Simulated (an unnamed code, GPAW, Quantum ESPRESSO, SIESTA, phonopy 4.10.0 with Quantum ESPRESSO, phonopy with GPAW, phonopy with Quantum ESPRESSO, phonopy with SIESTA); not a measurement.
# Ba3Hf (Pm-3m): zone-centre modes from displaced atoms

Aim: the zone-centre modes of Ba3Hf (Pm-3m) from the forces on displaced atoms, in more than one program.

Main program and level: Quantum ESPRESSO 7.5; DFT PBE, scalar-relativistic, plane waves, JTH PAW pseudopotentials (first level).

The structure was built from a prototype and need not be the compound's stable phase.

## 1. Set-up

The structure is cubic, space group Pm-3m (No. 221). Conventional cell: a = 5.876 Å, b = 5.876 Å, c = 5.876 Å, α = 90.00°, β = 90.00°, γ = 90.00°. Nearest to Hf lie 12 Ba at 4.15 Å. Nearest to Ba lie 8 Ba at 4.15 Å and 4 Hf at 4.15 Å. Farther neighbours are not listed.

## 2. A first look

A cheap run with smearing and empty bands tells whether the crystal has a gap, which sets the smearing width and the k meshes later on.

This step: DFT PBE, scalar-relativistic, plane waves, PAW; PAW set soft_1 (unnamed code).

File input.yaml:

```yaml
crystal:
  lattice:
    - [5.87566342, 0.0, 0.0]
    - [0.0, 5.87566342, 0.0]
    - [0.0, 0.0, 5.87566342]
  atoms:
    - { symbol: Hf, position: [0.0, 0.0, 0.0] }
    - { symbol: Ba, position: [0.0, 0.5, 0.5] }
    - { symbol: Ba, position: [0.5, 0.0, 0.5] }
    - { symbol: Ba, position: [0.5, 0.5, 0.0] }
kpoints:
  mp_grid: { grid: [4, 4, 4] }
hamiltonian:
  xc: pbe
  pseudopotentials: { kind: paw, paw: { folder: soft_1 } }
scf:
  occupations: { method: gaussian, width: 0.1 }
output:
  forces: true
  stress: true
  eigenvalues: true
```

Command:

```sh
> dft run input.yaml --threads 4 --pin off --max-ram 9216MiB --backend cpu --events-out ev --progress --plain --runs-dir out
```

Numbers of over 12 decimals in the logs are rounded to 6 here.

What it wrote:

```text
Engine: dft, aarch64-unknown-linux-gnu
Pseudopotentials: kind: paw
Pseudopotential: Hf, paw, valence charge 26, recommended cutoff 420 eV (normal), soft_1/Hf.paw
Pseudopotential: Ba, paw, valence charge 10, recommended cutoff 420 eV (normal), soft_1/Ba.paw
Functional definition: PBE
  parameter kappa = 0.804
  parameter beta = 0.066725
  exchange = pbe_x(kappa = kappa, mu = beta*pi^2/3)
  correlation = pbe_c(beta = beta)
Crystal: 4 atoms, lattice volume = 202.848 Å³
Basis set: ecut = 420 eV, 3911 PW (Γ), exchange–correlation on 80×80×80 points (8 copies of the dense FFT grid, shifted against one another)
Bands: 34, of which v1, the nominal top of the filled ones, is band 28 counted from 1 (27 counted from 0)
Symmetry: 48 space group operations
Space group: Pm-3m (ITA 221), of the structure as read, at distance tolerance 5.9e-5 Å
k-points: 10 of 64
[...]
Σ components = -33568.487689   (vs F -33568.487689, Δ=0.00e0)
--- Forces (eV/Å), atoms counted from 1 ---
  atom   1  Hf     0.00000000     0.00000000     0.00000000
  atom   2  Ba     0.00000000     0.00000000    -0.00000000
  atom   3  Ba     0.00000000    -0.00000000     0.00000000
  atom   4  Ba     0.00000000    -0.00000000    -0.00000000
  max |Σ_I F_I| component: 1.58e-29 eV/Å
--- Stress (GPa, compression-positive) ---
       -1.735843       0.000000       0.000000
       -0.000000      -1.735843       0.000000
       -0.000000       0.000000      -1.735843
  P = ⅓ Tr σ = -1.7358 GPa (-17.358 kbar)
--- Band table (eV; the first three rows and the last of 10) ---
  k-point 0: bands = [... 24 lower, 5.9764, 6.4271, 6.4271, 6.9080, 6.9080, 6.9080, 8.9091, 8.9091, ... 2 higher]
  k-point 1: bands = [... 24 lower, 6.1735, 6.5687, 6.7298, 7.0789, 7.1485, 7.1485, 8.3343, 8.5387, ... 2 higher]
  k-point 2: bands = [... 24 lower, 5.8171, 7.0650, 7.1179, 7.3683, 7.7499, 7.7499, 7.8461, 7.8461, ... 2 higher]
  k-point 9: bands = [... 24 lower, 6.4179, 6.4179, 6.4179, 8.0903, 8.0903, 8.2526, 8.2526, 8.2526, ... 2 higher]
[key lines of the parts left out:]
SCF converged after 14 iterations
Free energy (F): -33568.487689 eV
Fermi energy:    7.368215 eV
```

It took 1.9 s on 4 threads of Arm Neoverse V1, shared host; peak memory 0.53 GiB.

Worked out from the results:

```
pressure          : -1.736 GPa
volume per atom   : 50.71 Å³
gap on the k-mesh : 0 eV
```

No gap opens on this mesh, so smearing is kept; the start stands at -1.7 GPa.

## 3. Relaxing the cell, Quantum ESPRESSO PBE

A level has its own equilibrium cell, which is sought here; levels that aren't relaxed below take the first one's cell. Plane waves with JTH PAW potentials: the basis doesn't move with the atoms and converges with the cutoff.

This step: DFT PBE, scalar-relativistic, plane waves, JTH PAW pseudopotentials (Quantum ESPRESSO 7.5).

File relax.py:

```python
import os
import numpy as np
from ase.io import read, write
from ase.calculators.espresso import Espresso, EspressoProfile
from ase.constraints import FixSymmetry
from ase.optimize import BFGS
from ase.filters import FrechetCellFilter

def calculator(label):
    return Espresso(profile=EspressoProfile(command='mpirun -n 4 pw.x -nk 4', pseudo_dir=os.path.abspath('pseudo')), directory=label,
                    pseudopotentials={'Hf': 'Hf.upf', 'Ba': 'Ba.upf'}, kpts=(8, 8, 8),
                    input_data=dict(ecutwfc=54.0, ecutrho=270.0, occupations='smearing', smearing='fd', degauss=0.00735, conv_thr=1e-10,
                                    mixing_beta=0.7, electron_maxstep=200, tprnfor=True, tstress=True, disk_io='none'))

atoms = read('POSCAR')
atoms.set_constraint(FixSymmetry(atoms, symprec=1e-3))
atoms.calc = calculator('relax')
opt = BFGS(FrechetCellFilter(atoms), trajectory='relax.traj')
if not opt.run(fmax=0.002, steps=80):
    raise RuntimeError('relaxation not converged')
print('cell', atoms.cell.cellpar().round(4), 'volume per atom', round(atoms.get_volume() / len(atoms), 4))
```

File POSCAR:

```
Hf Ba
 1.0000000000000000
     5.8756634200000004    0.0000000000000000    0.0000000000000000
     0.0000000000000000    5.8756634200000004    0.0000000000000000
     0.0000000000000000    0.0000000000000000    5.8756634200000004
 Hf  Ba 
   1   3
Direct
  0.0000000000000000  0.0000000000000000  0.0000000000000000
  0.0000000000000000  0.5000000000000000  0.5000000000000000
  0.5000000000000000  0.0000000000000000  0.5000000000000000
  0.5000000000000000  0.5000000000000000  0.0000000000000000
```

Command:

```sh
> python relax.py
```

What it wrote:

```text
[clock times left out]
Step          Energy          fmax
BFGS:    0   -27273.525900        0.489456
BFGS:    1   -27273.535700        0.470823
BFGS:    2   -27273.649931        0.035945
BFGS:    3   -27273.650982        0.002211
BFGS:    4   -27273.650903        0.000696
cell [ 5.6285  5.6285  5.6285 90.     90.     90.    ] volume per atom 44.5788
```

Hardware: 4 MPI ranks.

Step by step:

| step | energy less that of the first step (eV) | volume (Å³) |
| --- | --- | --- |
| 1 | 0.0000 | 202.85 |
| 2 | -0.0098 | 201.79 |
| 3 | -0.1240 | 176.74 |
| 4 | -0.1251 | 178.41 |
| 5 | -0.1250 | 178.32 |

```csv
"conventional cell, symmetrised",before,after,change
a (Å),5.876,5.629,-4.2 %
b (Å),5.876,5.629,-4.2 %
c (Å),5.876,5.629,-4.2 %
volume (Å³/atom),50.71,44.58,-12.1 %
```

Final coordinates:

```
Hf Ba
1.0
     5.62854    0.00000    0.00000
     0.00000    5.62854    0.00000
     0.00000    0.00000    5.62854
Hf Ba
1 3
Direct
  0.00000 0.00000 0.00000
  0.00000 0.50000 0.50000
  0.50000 0.00000 0.50000
  0.50000 0.50000 0.00000
```

Numbers from this step:

```
volume per atom : 44.58 Å³
```

The cutoff is raised for this step, since the stress converges more slowly than the forces and a low one would shrink the cell.

## 4. Forces on displaced atoms, Quantum ESPRESSO PBE (own cell)

At the zone centre all cells move alike, so single atoms of the unit cell are moved, by 0.02 Å along the few directions that symmetry leaves unlike.

File forces.py:

```python
import os
import numpy as np
from ase.io import read, write
from ase.calculators.espresso import Espresso, EspressoProfile
from glob import glob

def calculator(label):
    return Espresso(profile=EspressoProfile(command='mpirun -n 4 pw.x -nk 4', pseudo_dir=os.path.abspath('pseudo')), directory=label,
                    pseudopotentials={'Hf': 'Hf.upf', 'Ba': 'Ba.upf'}, kpts=(8, 8, 8),
                    input_data=dict(ecutwfc=40.0, ecutrho=200.0, occupations='smearing', smearing='fd', degauss=0.00735, conv_thr=1e-10,
                                    mixing_beta=0.7, electron_maxstep=200, tprnfor=True, tstress=False, disk_io='none'))

forces = []
for name in sorted(glob('POSCAR-*')):
    atoms = read(name, format='vasp')
    atoms.calc = calculator(name.replace('POSCAR', 'disp'))
    forces.append(atoms.get_forces())
    print(name, 'energy', round(atoms.get_potential_energy(), 6), 'eV  largest force', round(float(abs(forces[-1]).max()), 5), 'eV/A', flush=True)
np.save('forces.npy', np.array(forces))
```

File POSCAR:

```
Hf Ba
 1.0000000000000000
     5.6285437999999992    0.0000000000000000    0.0000000000000000
     0.0000000000000000    5.6285437999999992    0.0000000000000000
     0.0000000000000000    0.0000000000000000    5.6285437999999992
 Hf  Ba 
   1   3
Direct
  0.0000000000000000  0.0000000000000000  0.0000000000000000
  0.0000000000000000  0.5000000000000000  0.5000000000000000
  0.5000000000000000  0.0000000000000000  0.5000000000000000
  0.5000000000000000  0.5000000000000000  0.0000000000000000
```

File displace.py:

```python
import phonopy
from phonopy.interface.calculator import read_crystal_structure, write_supercells_with_displacements

cell, info = read_crystal_structure('POSCAR', interface_mode='vasp')
ph = phonopy.Phonopy(cell, supercell_matrix=[1, 1, 1], primitive_matrix='P')
ph.generate_displacements(distance=0.02)
write_supercells_with_displacements('vasp', ph.supercell, ph.supercells_with_displacements)
ph.save('phonopy_disp.yaml')
print(len(ph.supercells_with_displacements), 'displaced supercells of', len(ph.supercell), 'atoms')
```

Command:

```sh
> python displace.py
> python forces.py
```

What it wrote:

```text
POSCAR-001 energy -27273.633518 eV  largest force 0.03622 eV/A
POSCAR-002 energy -27273.633481 eV  largest force 0.03506 eV/A
```

The largest force component is 0.036 eV/Å. The forces are taken at 40 Ry, well under the cutoff of the relaxation, so they carry a larger basis error.

## 5. Force constants by phonopy, Quantum ESPRESSO PBE (own cell)

Forces over shifts give the constants, symmetry fills in the rest, and the drift of the forces is removed so that the acoustic modes vanish at Γ.

File phonons.py:

```python
import numpy as np
import phonopy

ph = phonopy.load('phonopy_disp.yaml', produce_fc=False, is_nac=False)
f = np.load('forces.npy')
ph.forces = f - f.mean(axis=1, keepdims=True)
ph.produce_force_constants()
ph.symmetrize_force_constants()
ph.run_qpoints([[0, 0, 0]])
print('THz', np.round(ph.qpoints.frequencies[0], 3))
ph.set_irreps([0, 0, 0], degeneracy_tolerance=0.05)
ph.show_irreps()
```

Command:

```sh
> python phonons.py
```

What it wrote:

```text
THz [-0.     0.     0.     1.62   1.62   1.62   1.876  1.876  1.876  2.502
  2.502  2.502]

-------------------------------
  Irreducible representations
-------------------------------
q-point: [0. 0. 0.]
Point group: m-3m
Point group at q-point: m-3m

Original rotation matrices:

     1         2         3         4         5         6
 --------  --------  --------  --------  --------  --------
  1  0  0  -1  0  0   0 -1  0   0  1  0  -1  0  0   1  0  0
  0  1  0   0 -1  0   1  0  0  -1  0  0   0 -1  0   0  1  0
  0  0  1   0  0 -1   0  0  1   0  0 -1   0  0  1   0  0 -1

     7         8         9        10        11        12
 --------  --------  --------  --------  --------  --------
  0  1  0   0 -1  0   1  0  0  -1  0  0   0 -1  0   0  1  0
 -1  0  0   1  0  0   0 -1  0   0  1  0  -1  0  0   1  0  0
  0  0  1   0  0 -1   0  0 -1   0  0  1   0  0 -1   0  0  1

    13        14        15        16        17        18
 --------  --------  --------  --------  --------  --------
 -1  0  0   1  0  0   0  1  0   0 -1  0   0  0  1   0  0 -1
  0  1  0   0 -1  0   1  0  0  -1  0  0   1  0  0  -1  0  0
  0  0 -1   0  0  1   0  0 -1   0  0  1   0  1  0   0 -1  0

    19        20        21        22        23        24
 --------  --------  --------  --------  --------  --------
  0  0  1   0  0 -1   0  0  1   0  0 -1   0  0  1   0  0 -1
  0 -1  0   0  1  0  -1  0  0   1  0  0   0  1  0   0 -1  0
  1  0  0  -1  0  0   0 -1  0   0  1  0  -1  0  0   1  0  0

    25        26        27        28        29        30
 --------  --------  --------  --------  --------  --------
  0  0 -1   0  0  1   0  0 -1   0  0  1   0  0 -1   0  0  1
  1  0  0  -1  0  0   0 -1  0   0  1  0  -1  0  0   1  0  0
  0 -1  0   0  1  0  -1  0  0   1  0  0   0  1  0   0 -1  0

    31        32        33        34        35        36
 --------  --------  --------  --------  --------  --------
  0  0 -1   0  0  1   0  1  0   0 -1  0   1  0  0  -1  0  0
[...]
37        38        39        40        41        42
 --------  --------  --------  --------  --------  --------
[...]
43        44        45        46        47        48
 --------  --------  --------  --------  --------  --------
[...]
Transformation matrix:

 1.000  0.000  0.000
 0.000  1.000  0.000
 0.000  0.000  1.000

Rotation matrices after transformation matrix:

     E         i        C4        S4       C4^2       sgh
 --------  --------  --------  --------  --------  --------
[...]
C4        S4       C4^2       sgh       C2        sgd
 --------  --------  --------  --------  --------  --------
[...]
C4^2       sgh       C2        sgd       C3        S6
 --------  --------  --------  --------  --------  --------
[...]
C2        sgd       C3        S6        C4        S4
 --------  --------  --------  --------  --------  --------
[...]
C3        S6        C2        sgd       C3        S6
 --------  --------  --------  --------  --------  --------
[...]
C4        S4        C3        S6        C4        S4
 --------  --------  --------  --------  --------  --------
[...]
0  1  0   0 -1  0   0  0  1   0  0 -1   0  0  1   0  0 -1
  1  0  0  -1  0  0   1  0  0  -1  0  0   0 -1  0   0  1  0

    C3        S6        C2        sgd       C3        S6
 --------  --------  --------  --------  --------  --------
  0 -1  0   0  1  0  -1  0  0   1  0  0   0 -1  0   0  1  0
  0  0  1   0  0 -1   0  0  1   0  0 -1   0  0 -1   0  0  1
 -1  0  0   1  0  0   0  1  0   0 -1  0   1  0  0  -1  0  0

    C2        sgd       C3        S6        C4        S4
 --------  --------  --------  --------  --------  --------
 -1  0  0   1  0  0   0  1  0   0 -1  0   1  0  0  -1  0  0
  0  0 -1   0  0  1   0  0 -1   0  0  1   0  0 -1   0  0  1
  0 -1  0   0  1  0  -1  0  0   1  0  0   0  1  0   0 -1  0

Character table:

  1 (  -0.000): T1u
    ( 3,   0.0) ( 3, 180.0) ( 1,   0.0) ( 1, 180.0) ( 1, 180.0) ( 1,   0.0)
    ( 1,   0.0) ( 1, 180.0) ( 1, 180.0) ( 1,   0.0) ( 1, 180.0) ( 1,   0.0)
    ( 1, 180.0) ( 1,   0.0) ( 1, 180.0) ( 1,   0.0) ( 0,   0.0) ( 0,   0.0)
    ( 1, 180.0) ( 1,   0.0) ( 0,   0.0) ( 0,   0.0) ( 1,   0.0) ( 1, 180.0)
    ( 0,   0.0) ( 0,   0.0) ( 1, 180.0) ( 1,   0.0) ( 0,   0.0) ( 0,   0.0)
    ( 1,   0.0) ( 1, 180.0) ( 0,   0.0) ( 0,   0.0) ( 1,   0.0) ( 1, 180.0)
    ( 0,   0.0) ( 0,   0.0) ( 1, 180.0) ( 1,   0.0) ( 0,   0.0) ( 0,   0.0)
    ( 1, 180.0) ( 1,   0.0) ( 0,   0.0) ( 0,   0.0) ( 1,   0.0) ( 1, 180.0)

  4 (   1.620): T2u
    ( 3,   0.0) ( 3, 180.0) ( 1, 180.0) ( 1,   0.0) ( 1, 180.0) ( 1,   0.0)
    ( 1, 180.0) ( 1,   0.0) ( 1, 180.0) ( 1,   0.0) ( 1,   0.0) ( 1, 180.0)
    ( 1, 180.0) ( 1,   0.0) ( 1,   0.0) ( 1, 180.0) ( 0,   0.0) ( 0,   0.0)
    ( 1,   0.0) ( 1, 180.0) ( 0,   0.0) ( 0,   0.0) ( 1, 180.0) ( 1,   0.0)
    ( 0,   0.0) ( 0,   0.0) ( 1,   0.0) ( 1, 180.0) ( 0,   0.0) ( 0,   0.0)
    ( 1, 180.0) ( 1,   0.0) ( 0,   0.0) ( 0,   0.0) ( 1, 180.0) ( 1,   0.0)
    ( 0,   0.0) ( 0,   0.0) ( 1,   0.0) ( 1, 180.0) ( 0,   0.0) ( 0,   0.0)
    ( 1,   0.0) ( 1, 180.0) ( 0,   0.0) ( 0,   0.0) ( 1, 180.0) ( 1,   0.0)

  7 (   1.876): T1u
[...]
10 (   2.502): T1u
    ( 3,   0.0) ( 3, 180.0) ( 1,   0.0) ( 1, 180.0) ( 1, 180.0) ( 1,   0.0)
    ( 1,   0.0) ( 1, 180.0) ( 1, 180.0) ( 1,   0.0) ( 1, 180.0) ( 1,   0.0)
    ( 1, 180.0) ( 1,   0.0) ( 1, 180.0) ( 1,   0.0) ( 0,   0.0) ( 0,   0.0)
    ( 1, 180.0) ( 1,   0.0) ( 0,   0.0) ( 0,   0.0) ( 1,   0.0) ( 1, 180.0)
    ( 0,   0.0) ( 0,   0.0) ( 1, 180.0) ( 1,   0.0) ( 0,   0.0) ( 0,   0.0)
    ( 1,   0.0) ( 1, 180.0) ( 0,   0.0) ( 0,   0.0) ( 1,   0.0) ( 1, 180.0)
    ( 0,   0.0) ( 0,   0.0) ( 1, 180.0) ( 1,   0.0) ( 0,   0.0) ( 0,   0.0)
    ( 1, 180.0) ( 1,   0.0) ( 0,   0.0) ( 0,   0.0) ( 1,   0.0) ( 1, 180.0)
```

Numbers from this step:

| Item | Value |
| --- | --- |
| highest optical zone-centre mode (no LO-TO term) | 83.45 cm⁻¹ |
| lowest optical zone-centre mode | 54.05 cm⁻¹ |

No LO-TO term; unit eigenvectors of the mass-weighted matrix. The modes at Γ (shares of kinetic energy by element, %):

| mode | frequency (cm⁻¹) | symmetry | Hf % | Ba % |
| --- | --- | --- | --- | --- |
| 1 | 0.0 | T1u | 30 | 70 |
| 2 | 0.0 | T1u | 30 | 70 |
| 3 | 0.0 | T1u | 30 | 70 |
| 4 | 54.0 | T2u | 0 | 100 |
| 5 | 54.0 | T2u | 0 | 100 |
| 6 | 54.0 | T2u | 0 | 100 |
| 7 | 62.6 | T1u | 69 | 31 |
| 8 | 62.6 | T1u | 69 | 31 |
| 9 | 62.6 | T1u | 69 | 31 |
| 10 | 83.5 | T1u | 0 | 100 |
| 11 | 83.5 | T1u | 0 | 100 |
| 12 | 83.5 | T1u | 0 | 100 |

Displacements in mode 6 (54.0 cm⁻¹), the largest set to 1:
```
Hf1  0.00  0.00  0.00
Ba2  0.00  0.00  1.00
Ba3  0.45  0.00 -1.00
Ba4 -0.45  0.00  0.00
```

Displacements in mode 10 (83.5 cm⁻¹), the largest set to 1:
```
Hf1  0.07  0.00  0.00
Ba2  1.00  0.00  0.00
Ba3 -0.55  0.00  0.00
Ba4 -0.55  0.00  0.00
```

The lowest optical mode at Γ lies at 54 cm⁻¹.

## 6. The level's own cell, GPAW PBE

A level has its own equilibrium cell, which is sought here; levels that aren't relaxed below take the first one's cell. Plane waves don't move with the atoms and converge with the cutoff; the PAW setups add fixed atomic parts.

This step: DFT PBE, scalar-relativistic, plane waves, GPAW PAW setups (GPAW 26.7.0).

File relax.py:

```python
import os
import numpy as np
from ase.io import read, write
from gpaw import GPAW, PW, FermiDirac
from ase.constraints import FixSymmetry
from ase.optimize import BFGS
from ase.filters import FrechetCellFilter

def calculator(label):
    return GPAW(mode=PW(650), xc='PBE', kpts={'size': (8, 8, 8), 'gamma': True}, occupations=FermiDirac(0.1),
                convergence={'forces': 1e-4, 'density': 1e-7}, maxiter=200, txt=label + '.txt')

atoms = read('POSCAR')
atoms.set_constraint(FixSymmetry(atoms, symprec=1e-3))
atoms.calc = calculator('relax')
opt = BFGS(FrechetCellFilter(atoms), trajectory='relax.traj')
if not opt.run(fmax=0.002, steps=80):
    raise RuntimeError('relaxation not converged')
print('cell', atoms.cell.cellpar().round(4), 'volume per atom', round(atoms.get_volume() / len(atoms), 4))
```

POSCAR is that of step 4.

Command:

```sh
> mpirun -n 4 gpaw python relax.py
```

What it wrote:

```text
[clock times left out]
Step          Energy          fmax
BFGS:    0      -10.570579        0.002256
BFGS:    1      -10.570583        0.002153
BFGS:    2      -10.570588        0.000079
cell [ 5.6295  5.6295  5.6295 90.     90.     90.    ] volume per atom 44.6024
cell [ 5.6295  5.6295  5.6295 90.     90.     90.    ] volume per atom 44.6024
cell [ 5.6295  5.6295  5.6295 90.     90.     90.    ] volume per atom 44.6024
cell [ 5.6295  5.6295  5.6295 90.     90.     90.    ] volume per atom 44.6024
```

Little changed from the start: no atom moved by 0.005 Å and no cell edge by 0.1 %.

Numbers from this step:

- volume per atom: 44.60 Å³

Its volume is 0.1 % above that of the first level. The cutoff is raised for this step, since the stress converges more slowly than the forces and a low one would shrink the cell.

## 7. Displaced cells, GPAW PBE (own cell)

File forces.py:

```python
import os
import numpy as np
from ase.io import read, write
from gpaw import GPAW, PW, FermiDirac
from glob import glob
from ase.parallel import parprint, world

def calculator(label):
    return GPAW(mode=PW(600), xc='PBE', kpts={'size': (8, 8, 8), 'gamma': True}, occupations=FermiDirac(0.1),
                convergence={'forces': 1e-4, 'density': 1e-7}, maxiter=200, txt=label + '.txt')

forces = []
for name in sorted(glob('POSCAR-*')):
    atoms = read(name, format='vasp')
    atoms.calc = calculator(name.replace('POSCAR', 'disp'))
    forces.append(atoms.get_forces())
    parprint(name, 'energy', round(atoms.get_potential_energy(), 6), 'eV  largest force', round(float(abs(forces[-1]).max()), 5), 'eV/A', flush=True)
if world.rank == 0:
    np.save('forces.npy', np.array(forces))
```

File POSCAR:

```
Hf Ba
 1.0000000000000000
     5.6295387000000030    0.0000000000000000    0.0000000000000000
     0.0000000000000000    5.6295387000000030    0.0000000000000000
     0.0000000000000000    0.0000000000000000    5.6295387000000030
 Hf  Ba 
   1   3
Direct
  0.0000000000000000  0.0000000000000000  0.0000000000000000
  0.0000000000000000  0.5000000000000000  0.5000000000000000
  0.5000000000000000  0.0000000000000000  0.5000000000000000
  0.5000000000000000  0.5000000000000000  0.0000000000000000
```

displace.py is that of step 4.

Command:

```sh
> python displace.py
> mpirun -n 4 gpaw python forces.py
```

What it wrote:

```text
POSCAR-001 energy -10.433896 eV  largest force 0.03641 eV/A
POSCAR-002 energy -10.433887 eV  largest force 0.03482 eV/A
```

Numbers from this step:

| Quantity | Value |
| --- | --- |
| net force left over, by displaced cell | 0, 0 eV/Å |

The largest force component is 0.036 eV/Å.

(Continued in part 2 of 2.)

[Host names and launcher messages were left out of these logs when they were recorded.]

[Logs are printed without paths, hosts, clocks, repeated set-up lines and the standing remarks that a program may print on its own settings, such as how far it seeks lower states.]

[Hosts, paths, dates, database ids (printed as entryN), source tags and the programs' standing remarks are cut or masked in the printed files.]
